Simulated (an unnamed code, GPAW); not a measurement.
## STM contrast on a 2-layer slab of Mo(110)

Aim: Tersoff-Hamann images of a 2-layer slab of Mo(110) at several biases.

Main program and level: GPAW 26.7.0 and the unnamed code; GPAW, PAW setups; slab in vacuum, in the first sound run; inputs show where later runs differ.

**1. The structure**

The cell holds 2 atoms: 2 Mo. Cell: a = 2.728 Å, b = 2.728 Å, c = 16.227 Å, α = 90.0°, β = 90.0°, γ = 70.5°. Vacuum lies along c.

**2. Relaxing the atoms**

Forces are removed first; all later runs use this geometry. The lowest 1 atoms are held at bulk positions and keep their forces.

File run.py:

```python
import json
import numpy as np
from ase import Atoms
from ase.constraints import FixAtoms
from ase.optimize import BFGS
from gpaw import GPAW, PW

slab = Atoms(
    ['Mo', 'Mo'],
    positions=[
        [0.00000, 0.00000, 7.00000],
        [2.22739, 0.00000, 9.22739]],
    cell=[[2.22739, -1.575, 0.0], [2.22739, 1.575, 0.0], [0.0, 0.0, 16.22739]],
    pbc=[True, True, False])

slab.calc = GPAW(mode=PW(400), xc='PBE', kpts={'size': (12, 12, 1), 'gamma': True},
                 occupations={'name': 'fermi-dirac', 'width': 0.1}, nbands='160%',
                 convergence={'density': 0.0001}, maxiter=200,
                 poissonsolver={'dipolelayer': 'xy'},
                 symmetry={'tolerance': 1e-3, 'extra_ids': [1, 0]}, txt='slab.txt')
result = {}
slab.set_constraint(FixAtoms([0]))
path = []
opt = BFGS(slab, maxstep=0.2)
opt.attach(lambda: path.append((slab.get_potential_energy(), slab.positions.tolist(), slab.get_forces().tolist())))
result['relaxed'] = bool(opt.run(fmax=0.05, steps=30))
result['path'] = path
energy = slab.get_potential_energy()
fermi = slab.calc.get_fermi_level()
v = slab.calc.get_electrostatic_potential().mean((0, 1)) - fermi
n = slab.calc.get_pseudo_density().mean((0, 1))
L = slab.cell[2, 2]
z = np.arange(len(v)) * L / len(v)
low, high = slab.positions[:, 2].min(), slab.positions[:, 2].max()
below, above = np.interp([low - 4.8, high + 4.8], z, v)
slopes = [np.interp(x, z, np.gradient(v, z)) for x in (low - 4.8, high + 4.8)]
eps = np.array([[slab.calc.get_eigenvalues(k, s) for k in range(len(slab.calc.get_ibz_k_points()))]
                for s in range(slab.calc.get_number_of_spins())]) - fermi
top, bottom = eps[eps < 0].max(), eps[eps > 0].min()
dipole = slab.get_dipole_moment()[2]
print(f'energy {energy:.4f} eV, Fermi level {fermi:.4f} eV, dipole {dipole:.5f} e A')
print(f'potential 4.8 A off the faces, from the Fermi level: lower {below:.4f} eV, upper {above:.4f} eV')
print(f'slope of the potential there: lower {slopes[0]:.5f}, upper {slopes[1]:.5f} eV/A')
print(f'nearest levels on the mesh: {top:.4f} and {bottom:.4f} eV')
print('magnetic moment', round(slab.get_magnetic_moment(), 3))
result.update(energy=energy, fermi=fermi, dipole=dipole, below=below, above=above, slopes=slopes, edges=[top, bottom],
              z=z.tolist(), v=v.tolist(), n=n.tolist(), positions=slab.positions.tolist(),
              forces=slab.get_forces(apply_constraint=False).tolist(), moments=slab.get_magnetic_moments().tolist())
json.dump(result, open('result.json', 'w'))
```

The run is started by

```sh
$ OMP_NUM_THREADS=1 OPENBLAS_NUM_THREADS=1 python run.py
```

Output:

```text
Step          Energy          fmax
BFGS:    0      -20.014319        1.161559
BFGS:    1      -20.033019        1.092309
BFGS:    2      -20.140919        0.140233
BFGS:    3      -20.142043        0.037592
energy -20.1048 eV, Fermi level 0.5713 eV, dipole 0.00000 e A
potential 4.8 A off the faces, from the Fermi level: lower 4.4304 eV, upper 4.4300 eV
slope of the potential there: lower -0.00150, upper 0.00131 eV/A
nearest levels on the mesh: -0.0019 and 0.0024 eV
magnetic moment 0.0
```

Wall time 1.7 min (1 thread of Intel Xeon Platinum 8488C (Sapphire Rapids), shared host); peak memory 0.19 GiB.

The steps of the relaxation:

```
step  energy less that of the first step (eV)  largest force (eV/Å)
   1                                   0.0000                1.1616
   2                                  -0.0195                1.0923
   3                                  -0.1329                0.1402
   4                                  -0.1335                0.0376
```

The atoms that moved most (Å):

```
atom     dx     dy      dz  length
 Mo2  0.000  0.000  -0.194   0.194
```

Final coordinates:

```cif
data_structure
_symmetry_space_group_name_H-M 'P 1'
_symmetry_Int_Tables_number 1
_cell_length_a 2.7280
_cell_length_b 2.7280
_cell_length_c 16.2274
_cell_angle_alpha 90.000
_cell_angle_beta 90.000
_cell_angle_gamma 70.529
_cell_volume 113.86
loop_
_atom_site_label
_atom_site_type_symbol
_atom_site_fract_x
_atom_site_fract_y
_atom_site_fract_z
_atom_site_occupancy
Mo1 Mo 0.00000 0.00000 0.43137 1
Mo2 Mo 0.50000 0.50000 0.55669 1
```

Numbers from this step:

| Item | Value |
| --- | --- |
| dipole along the normal | 2.51e-6 e·Å |
| levels nearest the Fermi level on the mesh | -0.001933, 0.002446 eV from the Fermi level |
| upper work function | 4.430 eV |
| lower work function | 4.430 eV |

Table of electrostatic potential energy of an electron (without an applied field's), less the Fermi level, planar mean by z:

```
z (Å)  electrostatic potential energy of an electron (without an applied field's), less the Fermi level, planar mean (eV)
    0                                                                                                                4.43
    1                                                                                                                4.43
    2                                                                                                                4.43
    3                                                                                                                4.43
    4                                                                                                                4.39
    5                                                                                                                3.91
    6                                                                                                               -1.15
    7                                                                                                               -28.0
    8                                                                                                               -3.94
    9                                                                                                               -27.9
   10                                                                                                               -1.61
   11                                                                                                                3.87
   12                                                                                                                4.38
   13                                                                                                                4.43
   14                                                                                                                4.43
   15                                                                                                                4.43
   16                                                                                                                4.43
```

Pseudo valence density, planar mean against z:

```
z (Å)  pseudo valence density, planar mean (e/Å³)
    3                                      1.3e-4
    4                                     0.00153
    5                                      0.0165
    6                                       0.189
    7                                        1.90
    8                                       0.409
    9                                        1.88
   10                                       0.206
   11                                      0.0179
   12                                     0.00166
   13                                      1.4e-4
```

The relaxation lowered the energy of the cell by 0.134 eV (energies extrapolated to zero smearing; the optimiser's log prints free energies). The largest force left on a free atom is 0.038 eV/Å.

**3. Plane waves, PBE**

The work function is the vacuum plateau of the electrostatic potential less the Fermi level; a dipole layer lets the two faces have plateaus of their own.

run.py: that of step 2 with these lines changed.

```diff
@@ -3,4 +3,3 @@
 from ase import Atoms
-from ase.constraints import FixAtoms
-from ase.optimize import BFGS
+from ase.dft.stm import STM
 from gpaw import GPAW, PW
@@ -11,3 +10,3 @@
         [0.00000, 0.00000, 7.00000],
-        [2.22739, 0.00000, 9.22739]],
+        [2.22739, -0.00000, 9.03355]],
     cell=[[2.22739, -1.575, 0.0], [2.22739, 1.575, 0.0], [0.0, 0.0, 16.22739]],
@@ -17,12 +16,6 @@
                  occupations={'name': 'fermi-dirac', 'width': 0.1}, nbands='160%',
-                 convergence={'density': 0.0001}, maxiter=200,
+                 convergence={'density': 1e-05}, maxiter=200,
                  poissonsolver={'dipolelayer': 'xy'},
-                 symmetry={'tolerance': 1e-3, 'extra_ids': [1, 0]}, txt='slab.txt')
+                 symmetry={'tolerance': 1e-3}, txt='slab.txt')
 result = {}
-slab.set_constraint(FixAtoms([0]))
-path = []
-opt = BFGS(slab, maxstep=0.2)
-opt.attach(lambda: path.append((slab.get_potential_energy(), slab.positions.tolist(), slab.get_forces().tolist())))
-result['relaxed'] = bool(opt.run(fmax=0.05, steps=30))
-result['path'] = path
 energy = slab.get_potential_energy()
@@ -48,2 +41,16 @@
               forces=slab.get_forces(apply_constraint=False).tolist(), moments=slab.get_magnetic_moments().tolist())
+
+# Images need the states of the whole zone, up to time reversal
+slab.calc = slab.calc.fixed_density(symmetry={'point_group': False}, txt='states.txt',
+                                    convergence={'bands': 'CBM+1.3'})
+stm = STM(slab)
+result['stm'] = []
+for bias in [-1.0, 1.0]:
+    height = high + 3.5
+    current = stm.get_averaged_current(bias, height)
+    x, y, h = stm.scan(bias, current)
+    i, f = divmod(height / L * stm.ldos.shape[2], 1)
+    I = abs((1 - f) * stm.ldos[:, :, int(i)] + f * stm.ldos[:, :, int(i) + 1])
+    print(f'bias {bias} V: mean current at 3.5 A {current:.4e}, corrugation {np.ptp(h):.4f} A')
+    result['stm'].append(dict(bias=bias, current=current, h=(h - high).tolist(), I=I.tolist()))
 json.dump(result, open('result.json', 'w'))
```

Output:

```text
energy -20.1048 eV, Fermi level 0.5712 eV, dipole -0.00002 e A
potential 4.8 A off the faces, from the Fermi level: lower 4.4306 eV, upper 4.4302 eV
slope of the potential there: lower -0.00149, upper 0.00130 eV/A
nearest levels on the mesh: -0.0019 and 0.0024 eV
magnetic moment 0.0
bias -1.0 V: mean current at 3.5 A 1.1906e-04, corrugation 0.0369 A
bias 1.0 V: mean current at 3.5 A 2.9621e-04, corrugation 0.0384 A
```

Run time: 49 s. Hardware: 1 thread; peak memory 0.29 GiB.

Numbers from this step:

- dipole along the normal: -2.08e-5 e·Å
- levels nearest the Fermi level on the mesh: -0.001941, 0.002443 eV from the Fermi level
- lower work function: 4.431 eV
- corrugation -1: 0.03689 Å
- corrugation 1: 0.03839 Å

Electrostatic potential energy of an electron (without an applied field's), less the Fermi level, planar mean against z:

```
z (Å)  electrostatic potential energy of an electron (without an applied field's), less the Fermi level, planar mean (eV)
  0.0                                                                                                                4.43
  0.5                                                                                                                4.43
  1.0                                                                                                                4.43
  1.5                                                                                                                4.43
  2.0                                                                                                                4.43
  2.5                                                                                                                4.43
  3.0                                                                                                                4.43
  3.5                                                                                                                4.42
  4.0                                                                                                                4.39
  4.5                                                                                                                4.28
  5.0                                                                                                                3.92
  5.5                                                                                                                2.73
  6.0                                                                                                               -1.15
  6.5                                                                                                               -13.5
  7.0                                                                                                               -28.0
  7.5                                                                                                               -13.9
  8.0                                                                                                               -3.94
  8.5                                                                                                               -12.7
  9.0                                                                                                               -27.9
  9.5                                                                                                               -14.8
 10.0                                                                                                               -1.61
 10.5                                                                                                                2.59
 11.0                                                                                                                3.87
 11.5                                                                                                                4.26
 12.0                                                                                                                4.38
 12.5                                                                                                                4.42
 13.0                                                                                                                4.43
 13.5                                                                                                                4.43
 14.0                                                                                                                4.43
 14.5                                                                                                                4.43
 15.0                                                                                                                4.43
 15.5                                                                                                                4.43
 16.0                                                                                                                4.43
```

Pseudo valence density, planar mean against z:

z (Å), pseudo valence density, planar mean (e/Å³) and a bar:
```
     0.00       0.00 
     0.43       0.00 
     0.87       0.00 
     1.30       0.00 
     1.73       0.00 
     2.16       0.00 
     2.60       0.00 
     3.03       0.00 
     3.46       0.00 
     3.89       0.00 
     4.33       0.00 
     4.76       0.01 
     5.19       0.03 
     5.63       0.07 #
     6.06       0.21 ###
     6.49       0.73 ###########
     6.92       1.95 ##############################
     7.36       1.14 #################
     7.79       0.46 #######
     8.22       0.45 #######
     8.65       1.08 ################
     9.09       1.97 ##############################
     9.52       0.78 ############
     9.95       0.23 ###
    10.39       0.07 #
    10.82       0.03 
    11.25       0.01 
    11.68       0.00 
    12.12       0.00 
    12.55       0.00 
    12.98       0.00 
    13.41       0.00 
    13.85       0.00 
    14.28       0.00 
    14.71       0.00 
    15.15       0.00 
    15.58       0.00 
    16.01       0.00
```

Tip height over the top atom over a1 and a2. Sample bias -1 V, constant current at the mean current 3.5 Å over the top atom.

Ten even steps from '0' (3.475 Å) to '9' (3.512 Å):
```
65567888899876
65555677899987
76543456789998
87532234679999
98642112467899
88753101246788
88764210124678
88876421013578
99987642112468
89999764322357
78999876543456
67899987765555
66789988887655
66678988898766
```
Columns: a1 from 0 to 0.929; rows upwards: a2 from 0 to 0.929.

Local density of states summed over the bias window over a1 and a2. Sample bias -1 V, constant height 3.5 Å over the top atom.

Values in units of 1e-4 arbitrary, 14 rows by 14 columns:
```
1.2 1.2 1.2 1.2 1.2 1.2 1.2 1.2 1.2 1.2 1.2 1.2 1.2 1.2
1.2 1.2 1.2 1.2 1.2 1.2 1.2 1.2 1.2 1.2 1.2 1.2 1.2 1.2
1.2 1.2 1.2 1.2 1.2 1.2 1.2 1.2 1.2 1.2 1.2 1.2 1.2 1.2
1.2 1.2 1.2 1.2 1.1 1.1 1.1 1.2 1.2 1.2 1.2 1.2 1.2 1.2
1.2 1.2 1.2 1.2 1.1 1.1 1.1 1.1 1.2 1.2 1.2 1.2 1.2 1.2
1.2 1.2 1.2 1.2 1.1 1.1 1.1 1.1 1.1 1.2 1.2 1.2 1.2 1.2
1.2 1.2 1.2 1.2 1.2 1.1 1.1 1.1 1.1 1.1 1.2 1.2 1.2 1.2
1.2 1.2 1.2 1.2 1.2 1.2 1.1 1.1 1.1 1.1 1.1 1.2 1.2 1.2
1.2 1.2 1.2 1.2 1.2 1.2 1.2 1.1 1.1 1.1 1.1 1.2 1.2 1.2
1.2 1.2 1.2 1.2 1.2 1.2 1.2 1.2 1.1 1.1 1.1 1.2 1.2 1.2
1.2 1.2 1.2 1.2 1.2 1.2 1.2 1.2 1.2 1.2 1.2 1.2 1.2 1.2
1.2 1.2 1.2 1.2 1.2 1.2 1.2 1.2 1.2 1.2 1.2 1.2 1.2 1.2
1.2 1.2 1.2 1.2 1.2 1.2 1.2 1.2 1.2 1.2 1.2 1.2 1.2 1.2
1.2 1.2 1.2 1.2 1.2 1.2 1.2 1.2 1.2 1.2 1.2 1.2 1.2 1.2
```
Columns: a1 from 0 to 0.929; rows upwards: a2 from 0 to 0.929.

Tip height over the top atom over a1 and a2. Sample bias 1 V, constant current at the mean current 3.5 Å over the top atom.

Ten even steps from '0' (3.481 Å) to '9' (3.519 Å):
```
00123455443210
11234555544321
22334666665432
33445677776543
34566778887644
45567789887654
45567899987655
44567889877655
34467888776654
33456777765443
22345666664332
11234455554321
00123445543210
00123344433210
```
Columns: a1 from 0 to 0.929; rows upwards: a2 from 0 to 0.929.

Local density of states summed over the bias window over a1 and a2. Sample bias 1 V, constant height 3.5 Å over the top atom.

Values in units of 1e-4 arbitrary, 14 rows by 14 columns:
```
2.8 2.9 2.9 2.9 2.9 2.9 3.0 3.0 3.0 2.9 2.9 2.9 2.9 2.8
2.9 2.9 2.9 2.9 2.9 3.0 3.0 3.0 3.0 3.0 2.9 2.9 2.9 2.9
2.9 2.9 2.9 2.9 3.0 3.0 3.0 3.0 3.0 3.0 3.0 2.9 2.9 2.9
2.9 2.9 2.9 3.0 3.0 3.0 3.0 3.0 3.0 3.0 3.0 3.0 2.9 2.9
2.9 2.9 3.0 3.0 3.0 3.0 3.0 3.1 3.1 3.1 3.0 3.0 3.0 2.9
3.0 3.0 3.0 3.0 3.0 3.0 3.1 3.1 3.1 3.1 3.0 3.0 3.0 3.0
3.0 3.0 3.0 3.0 3.0 3.1 3.1 3.1 3.1 3.1 3.0 3.0 3.0 3.0
3.0 3.0 3.0 3.0 3.0 3.1 3.1 3.1 3.1 3.0 3.0 3.0 3.0 3.0
2.9 2.9 3.0 3.0 3.0 3.1 3.1 3.1 3.0 3.0 3.0 3.0 3.0 2.9
2.9 2.9 2.9 3.0 3.0 3.0 3.0 3.0 3.0 3.0 3.0 3.0 2.9 2.9
2.9 2.9 2.9 2.9 3.0 3.0 3.0 3.0 3.0 3.0 3.0 2.9 2.9 2.9
2.9 2.9 2.9 2.9 2.9 3.0 3.0 3.0 3.0 3.0 2.9 2.9 2.9 2.9
2.8 2.8 2.9 2.9 2.9 2.9 3.0 3.0 3.0 2.9 2.9 2.9 2.9 2.9
2.8 2.8 2.9 2.9 2.9 2.9 3.0 3.0 3.0 2.9 2.9 2.9 2.9 2.8
```
Columns: a1 from 0 to 0.929; rows upwards: a2 from 0 to 0.929.

The potential is flat to 0.001 eV/Å where it is read, so the vacuum is wide enough.

(Continued in part 2 of 3.)

[Logs are printed without paths, hosts, clocks, repeated set-up lines and the standing remarks that a program may print on its own settings, such as how far it seeks lower states.]

[Hosts, paths, dates, database ids (printed as entryN), source tags and the programs' standing remarks are cut or masked in the printed files.]
